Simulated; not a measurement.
# Electron scattering at the Σ3 (111) boundary in bcc Nb with Ti (substitutional), part 2 of 2

How much does the Σ3 (111) boundary in bcc Nb with Ti (substitutional) reflect electrons?

unnamed code; plane-wave DFT, PBE, PAW files; relaxation of a bicrystal slab with its lowest layers held; PAW set soft_1 (the session's first sound run).

So far. Step 2 (Relaxing the bicrystal): The largest force component on a free atom ends at 0.014 eV/Å, under the tolerance of 0.03, after 13 steps.

### 3. Transmission across the boundary

Bulk layers of each grain are laid under and over the relaxed boundary, and a lead is named in the middle of each, away from the free faces. The mesh across the current, 16×16, is finer than the density's, because channels open and close sharply across the zone. Energies from -0.1 to 0.1 eV in steps of 0.05 eV are too few for the program's thermal sum, so it prints no conductance; for a metal the transmission near the Fermi level serves, at a fraction of the cost.

This step: plane-wave DFT, PBE, PAW files; ballistic transport by layer matching (Landauer), zero bias; boundary relaxed in a short slab, bulk layers laid on; PAW set soft_1.

System of this step: Σ3 (111) boundary in bcc Nb with Ti (substitutional). The cell holds 44 atoms: 43 Nb and 1 Ti. Its edges and angles: a = 4.676 Å, b = 4.676 Å, c = 49.050 Å, α = 90.0°, β = 90.0°, γ = 120.0°. It derives from Nb. Regions: lower grain, 18 atoms (18 Nb); boundary, 11 atoms (10 Nb and 1 Ti); upper grain, 15 atoms (15 Nb). Vacuum lies along c.

input.yaml reads:

```yaml
crystal:
  lattice:
    - [4.6758143013, 0.0, 0.0]
    - [-2.3379071506, 4.0493739683, 0.0]
    - [0.0, 0.0, 49.0502017101]
  atoms:
    - { symbol: Nb, position: [-7.6666666665, -15.3333333332, 0.081549104] }
    - { symbol: Nb, position: [-7.3333333331, -14.6666666665, 0.1010076702] }
    - { symbol: Nb, position: [-6.9999999998, -13.9999999999, 0.1204662364] }
    - { symbol: Nb, position: [-6.6666666665, -13.3333333332, 0.1399248026] }
    - { symbol: Nb, position: [-6.3333333332, -12.6666666666, 0.1593833688] }
    - { symbol: Nb, position: [-5.9999999999, -11.9999999999, 0.178841935] }
    - { symbol: Nb, position: [-5.6666666665, -11.3333333332, 0.1983005012] }
    - { symbol: Nb, position: [-5.3333333332, -10.6666666666, 0.2177590674] }
    - { symbol: Nb, position: [-4.9999999999, -9.9999999999, 0.2372176337] }
    - { symbol: Nb, position: [-4.6666666666, -9.3333333333, 0.2566761999] }
    - { symbol: Nb, position: [-4.3333333332, -8.6666666666, 0.2761347661] }
    - { symbol: Nb, position: [-3.9999999999, -7.9999999999, 0.2955933323] }
    - { symbol: Nb, position: [-3.6666666666, -7.3333333333, 0.3150518985] }
    - { symbol: Nb, position: [-3.3333333333, -6.6666666666, 0.3345104647] }
    - { symbol: Nb, position: [-3.0, -6.0, 0.3539690309] }
    - { symbol: Nb, position: [-2.6666666666, -5.3333333333, 0.3734275971] }
    - { symbol: Nb, position: [-2.3333333333, -4.6666666667, 0.3928861633] }
    - { symbol: Nb, position: [-2.0, -4.0, 0.4123447295] }
    - { symbol: Nb, position: [0.3333333333, 0.6666666667, 0.4318032957] }
    - { symbol: Nb, position: [0.6666666667, 0.3333333333, 0.4510643272] }
    - { symbol: Nb, position: [0.0, 0.0, 0.4677883504] }
    - { symbol: Nb, position: [0.3333333333, 0.6666666667, 0.4904500112] }
    - { symbol: Nb, position: [0.6666666667, 0.3333333333, 0.5210759194] }
    - { symbol: Ti, position: [0.0, 0.0, 0.5185233825] }
    - { symbol: Nb, position: [0.3333333333, 0.6666666667, 0.5477253403] }
    - { symbol: Nb, position: [0.0, 0.0, 0.5701767731] }
    - { symbol: Nb, position: [0.6666666667, 0.3333333333, 0.5868921754] }
    - { symbol: Nb, position: [0.3333333333, 0.6666666667, 0.6066863815] }
    - { symbol: Nb, position: [0.0, 0.0, 0.6265724029] }
    - { symbol: Nb, position: [-2.3333333333, -4.6666666667, 0.6460309691] }
    - { symbol: Nb, position: [-2.6666666666, -5.3333333333, 0.6654895353] }
    - { symbol: Nb, position: [-3.0, -6.0, 0.6849481015] }
    - { symbol: Nb, position: [-3.3333333333, -6.6666666666, 0.7044066677] }
    - { symbol: Nb, position: [-3.6666666666, -7.3333333333, 0.7238652339] }
    - { symbol: Nb, position: [-3.9999999999, -8.0, 0.7433238001] }
    - { symbol: Nb, position: [-4.3333333333, -8.6666666666, 0.7627823663] }
    - { symbol: Nb, position: [-4.6666666666, -9.3333333333, 0.7822409326] }
    - { symbol: Nb, position: [-4.9999999999, -9.9999999999, 0.8016994988] }
    - { symbol: Nb, position: [-5.3333333332, -10.6666666666, 0.821158065] }
    - { symbol: Nb, position: [-5.6666666665, -11.3333333332, 0.8406166312] }
    - { symbol: Nb, position: [-5.9999999999, -11.9999999999, 0.8600751974] }
    - { symbol: Nb, position: [-6.3333333332, -12.6666666666, 0.8795337636] }
    - { symbol: Nb, position: [-6.6666666665, -13.3333333332, 0.8989923298] }
    - { symbol: Nb, position: [-6.9999999998, -13.9999999999, 0.918450896] }
kpoints:
  mp_grid: { grid: [6, 6, 1] }
hamiltonian:
  xc: pbe
  pseudopotentials: { kind: paw, paw: { folder: soft_1 } }
scf:
  occupations: { method: fermi_dirac, width: 0.1 }
output:
  transmission:
    leads: [[10, 11], [35, 36]]
    kmesh: [16, 16]
    e_range: [-0.1, 0.1]
    de: 0.05
  write_potential: true
  write_density: true
  volumetric_format: npy
  elf: true
```

Command:

```
$ dft run input.yaml --threads 4 --pin off --max-ram 15360MiB --backend cpu --events-out ev --progress --plain --runs-dir out
```

Numbers of over 12 decimals in the logs are rounded to 6 here.

Output:

```text
[...]
Crystal: 44 atoms, lattice volume = 928.722 Å³
Basis set: ecut = 420 eV, 18193 PW (Γ)
Bands: 343, of which v1, the nominal top of the filled ones, is band 286 counted from 1 (285 counted from 0)
Symmetry: 6 space group operations
[...]
k-points: 7 of 36 (time reversal used)
[...]
SCF iter   1: F=—  HF=-198275.755263 eV  |F-HF|=—  |Δ(HF+E_count)|=         —  Δρ=8.89e-2  dr2=1.83e3  ethr=3.10e-3  ⟨swp⟩=7.6  Hψ=9144  notcnv=0
[...]
SCF iter  12: F=-198242.686273 eV  HF=-198242.686274 eV  |F-HF|=2.10e-8  |Δ(HF+E_count)|=   1.06e-8  Δρ=1.54e-6  dr2=4.40e-8  ethr=1.75e-11  ⟨swp⟩=17.1  Hψ=8701  notcnv=0
SCF 1 converged in 12 iterations: F = -198242.686273 eV  dr2 = 4.40e-8
[...]
transmission: 177 of 1770 steps passed
transmission: 354 of 1770 steps passed
[...]
transmission: 1770 of 1770 steps passed
WARN: The output density's exchange-correlation potential varies sharply where the density is thin. Do not read a vacuum level from v_tot or v_xc, or from such a field of the output density. On a cell that repeats whose density bears no net charge and no dipole along the vacuum's axis use v_es (v_loc + v_h of the components); under efield.dipole_correction with no amplitude use v_es + v_field, which holds any externa [...]
SCF converged after 12 iterations
Free energy (F): -198242.686273 eV
[...]
Internal energy: -198240.652406 eV  (E = F + TS)
E sigma→0 (E₀):  -198241.669340 eV
Entropy (-TS):   -2.033867 eV (-46.224 meV/atom)
Fermi energy:    14.667551 eV
[...]
--- Band table (eV; the first three rows and the last of 7) ---
  k-point 0: bands = [... 282 lower, 14.2837, 14.2837, 14.2906, 14.4388, 14.4388, 14.5311, 14.5311, 14.6707, ... 53 higher]
  k-point 1: bands = [... 282 lower, 14.5981, 14.6095, 14.6520, 14.6706, 14.6919, 14.6979, 14.7229, 14.7850, ... 53 higher]
  k-point 2: bands = [... 282 lower, 14.7030, 14.7623, 14.8266, 14.8465, 14.8894, 14.9327, 14.9481, 14.9879, ... 53 higher]
  k-point 6: bands = [... 282 lower, 14.4167, 14.4217, 14.4233, 14.4290, 14.4455, 14.4620, 14.5025, 14.5490, ... 53 higher]
--- Transmission ---
  basis      : 163 plane waves across, 59 finite elements along
  points     : 30, standing for a mesh of 16 x 16
  energies   : 5 from -0.100000 to 0.100000 eV about the Fermi level, 0.050000 eV apart; the leads are filled to 0.000000 eV, and channels, transmission and decay are at 0.000000 eV
  crystal 0  : Nb2, at the sites [10, 11], period 1.9089 Å, over 19.09 Å; its Hamiltonian steps by up to 8.8 meV
    offset         : up to 0.0000 Å between an atom of the period and one for which it stands
    channels       : 4.582031e0 a spin
    conductance    : none, the energies end too early or step too widely for 300 K: set another output.transmission.e_range or a lower de, or, where they end at an eighth of basis.ecutwfc, a higher one
[...]
channels       : 4.582031e0 a spin
[...]
junction   : crystal 0 to crystal 1, 13.07 to 36.94 Å
    transmission   : 2.124510e0 a spin
[...]
```

It took 6.3 min on 4 threads of Arm Neoverse V1, shared host; peak memory 6.5 GiB.

Numbers from this step:

- free energy: -198242.6863 eV
- energy at zero smearing: -198241.6693 eV
- Fermi energy: 14.67 eV
- cell area: 18.93 Å²
- transmission per spin nearest the Fermi level: 2.125
- open channels per spin nearest the Fermi level: 4.582
- open channels per spin, upper lead: 4.582
- step of the lead's potential: 8.8 meV
- step of the upper lead's potential: 12.5 meV

Per spin. Table of transmission, zone mean by energy, zero at the Fermi level:

```csv
energy (eV),"transmission, zone mean"
-0.1000,2.25
-0.0500,2.17
0.0000,2.12
0.0500,2.04
0.1000,1.97
```

Per spin. The open channels, zone mean by energy, zero at the Fermi level:

```csv
energy (eV),lead,upper lead
-0.1000,5.05,5.00
-0.0500,4.65,4.65
0.0000,4.58,4.58
0.0500,4.30,4.32
0.1000,4.11,4.07
```

Transmission over k1 and k2. At 0.0000 eV from the Fermi level.

Values, 16 rows by 16 columns:
```
2.24 2.34 2.16 2.09 2.08 2.08 2.09 2.16 2.34 2.24 2.43 2.40 2.35 2.35 2.40 2.43
2.36 2.16 2.35 2.32 1.91 2.46 1.91 2.32 2.35 2.16 2.36 2.40 2.63 2.08 2.63 2.40
2.19 2.09 2.32 2.20 2.25 2.18 2.18 2.25 2.20 2.32 2.09 2.19 2.35 2.08 2.08 2.35
2.34 2.08 1.91 2.25 2.28 2.27 2.41 2.27 2.28 2.25 1.91 2.08 2.34 2.35 2.63 2.35
2.19 2.08 2.46 2.18 2.27 2.15 1.44 1.44 2.15 2.27 2.18 2.46 2.08 2.19 2.40 2.40
2.36 2.09 1.91 2.18 2.41 1.44 1.05 1.04 1.05 1.44 2.41 2.18 1.91 2.09 2.36 2.43
2.24 2.16 2.32 2.25 2.27 1.44 1.04 1.06 1.06 1.04 1.44 2.27 2.25 2.32 2.16 2.24
2.35 2.34 2.35 2.20 2.28 2.15 1.05 1.06 1.06 1.06 1.05 2.15 2.28 2.20 2.35 2.34
2.24 2.24 2.16 2.32 2.25 2.27 1.44 1.04 1.06 1.06 1.04 1.44 2.27 2.25 2.32 2.16
2.36 2.43 2.36 2.09 1.91 2.18 2.41 1.44 1.05 1.04 1.05 1.44 2.41 2.18 1.91 2.09
2.19 2.40 2.40 2.19 2.08 2.46 2.18 2.27 2.15 1.44 1.44 2.15 2.27 2.18 2.46 2.08
2.34 2.35 2.63 2.35 2.34 2.08 1.91 2.25 2.28 2.27 2.41 2.27 2.28 2.25 1.91 2.08
2.19 2.35 2.08 2.08 2.35 2.19 2.09 2.32 2.20 2.25 2.18 2.18 2.25 2.20 2.32 2.09
2.36 2.40 2.63 2.08 2.63 2.40 2.36 2.16 2.35 2.32 1.91 2.46 1.91 2.32 2.35 2.16
2.24 2.43 2.40 2.35 2.35 2.40 2.43 2.24 2.34 2.16 2.09 2.08 2.08 2.09 2.16 2.34
2.35 2.24 2.36 2.19 2.34 2.19 2.36 2.24 2.35 2.24 2.36 2.19 2.34 2.19 2.36 2.24
```
Columns: k1 (b1) from -0.5 to 0.438; rows upwards: k2 (b2) from -0.5 to 0.438.

Open channels over k1 and k2. At 0.0000 eV from the Fermi level.

Ten even steps from '0' (3.00) to '9' (8.00):
```
2222442222222222
2244262442226062
4244466444242002
4424449444244262
4466444444664422
2226940004962222
2244440000444422
2244440000044442
2224444000044442
2222269400049622
4224466444444664
4262442444944424
4200242444664442
2260622244262442
2222222222244222
2224442222244422
```
Columns: k1 (b1) from -0.5 to 0.438; rows upwards: k2 (b2) from -0.5 to 0.438.

Electrostatic potential energy in the ca plane at fractional y = 0.000, with atoms of Nb and Ti within 0.2 Å of it. With pseudopotentials it is smooth inside the atoms' cores, unlike the true potential.

Values in eV, 7 rows by 16 columns, each cell a mean:
```
-30 -20   8 -36 -11  -3 -39   1 -16 -10  -4 -39   4 -17 -32  10
  7   9  15   5  11  13   5  14   9  11  13   5  14  10   6  15
 15  15  14  16  15  14  16  15  15  15  15  16  14  15  16  14
 15  14  13  15  14  13  15  14  14  14  14  15  13  14  15  13
 15  15  15  15  15  15  15  16  15  15  16  15  15  15  15  15
 -2   3  14  -5   6  10  -6  11   3   6   9  -6  12   4  -3  14
-37 -27   6 -44 -17  -7 -47  -3 -20 -14  -9 -47   1 -24 -40   8
```
Columns run along c (16.0 Å, from fractional 0.34 to 0.67 of the cell; values clipped at the 3rd and 97th percentile), rows up along a (4.7 Å). Atoms in or near the plane, at fractional coordinates: Nb at (0.35, 0.00), Nb at (0.41, 0.00), Nb at (0.47, 0.00), Ti at (0.52, 0.00), Nb at (0.57, 0.00), Nb at (0.63, 0.00).

ELF in the ca plane at fractional y = 0.000, with atoms of Nb and Ti within 0.2 Å of it. It is the smooth field of the valence electrons, not physical close to the nuclei.

Ten even steps from '0' (0.16) to '9' (0.72), each cell a mean:
```
79597112886961269688304999402885962149679311
27972131389612226983110474011379622215984122
11111453111114411210342000253112114520111254
43334454333344443333455444554333344443333444
34443222344432234442223444332244432233443222
12321111233211122321002333211123221112332111
23432222234322223431112343211134322222332222
44444333444443344443344555443344443334444333
21112454211135532112454212464211235532112455
03531241145203312541220020032145313312541143
59995121699931248996202898201699941228997211
87178113951871278159316989503961872159249411
```
Columns run along c (16.0 Å, from fractional 0.34 to 0.67 of the cell), rows up along a (4.7 Å). Atoms in or near the plane, at fractional coordinates: Nb at (0.35, 0.00), Nb at (0.41, 0.00), Nb at (0.47, 0.00), Ti at (0.52, 0.00), Nb at (0.57, 0.00), Nb at (0.63, 0.00).

Valence density in the ca plane at fractional y = 0.000, with atoms of Nb and Ti within 0.2 Å of it. It is the smooth field of the valence electrons, not physical close to the nuclei.

Ten even steps from '0' (0 e/Å³) to '9' (11 e/Å³), each cell a mean:
```
13431000134310013441001574100134310002442000
01210000012100001210000111000012100000210000
00000000000000000000000000000000000000000000
00000000000000000000000000000000000000000000
00000000000000000000000000000000000000000000
00000000000000000000000000000000000000000000
00000000000000000000000000000000000000000000
00000000000000000000000000000000000000000000
00000000000000000000000000000000000000000000
00000000000000000000000000000000000000000000
02320000133200002331000242000123200001331000
14441000244310013442001696100244310003442000
```
Columns run along c (16.0 Å, from fractional 0.34 to 0.67 of the cell), rows up along a (4.7 Å). Atoms in or near the plane, at fractional coordinates: Nb at (0.35, 0.00), Nb at (0.41, 0.00), Nb at (0.47, 0.00), Ti at (0.52, 0.00), Nb at (0.57, 0.00), Nb at (0.63, 0.00).

Over the solved energies the transmission per spin lies between 1.97 and 2.25, out of 4.54 channels of the lead on average (up to 5.05).

### 4. Specific resistance

This step: plane-wave DFT, PBE, PAW files; ballistic transport by layer matching (Landauer), zero bias; specific resistance of the boundary; PAW set soft_1.

This step gave:

- area resistance: 0.6186 fΩ m²
- T over the leads' mean channel count: 0.4657

Averaged over the energies near the Fermi level, 46.6 % of the channels pass, which makes 0.619 fΩ m².

By hand, with T and the leads' channels N averaged over the energies near the Fermi level: RA = A (h/2e²)(1/T − ½[1/N₁ + 1/N₂]) = 18.93×10⁻²⁰ m² × 12 906 Ω × (1/2.111 − ½[1/4.540 + 1/4.526]) = 0.619 fΩ m².

### 5. What came out

| Quantity | Value |
| --- | --- |
| specific resistance of the boundary | 0.619 fΩ m² |
| share of channels that pass | 0.466 |

The boundary has a specific resistance of 0.62 fΩ m². The boundary reflects 53 % of the channels; 0.62 fΩ m² is 6.2×10⁻¹² Ω·cm². One Ti in 18.9 Å² of boundary is a high coverage. Each plane of this narrow cell holds one atom, so the solute fills a whole plane. One starting structure was relaxed; another shift or atom count at the boundary may lie lower.

[Logs are printed without paths, hosts, clocks, repeated set-up lines and the standing remarks that a program may print on its own settings, such as how far it seeks lower states.]

[Hosts, paths, dates, database ids (printed as entryN), source tags and the programs' standing remarks are cut or masked in the printed files.]
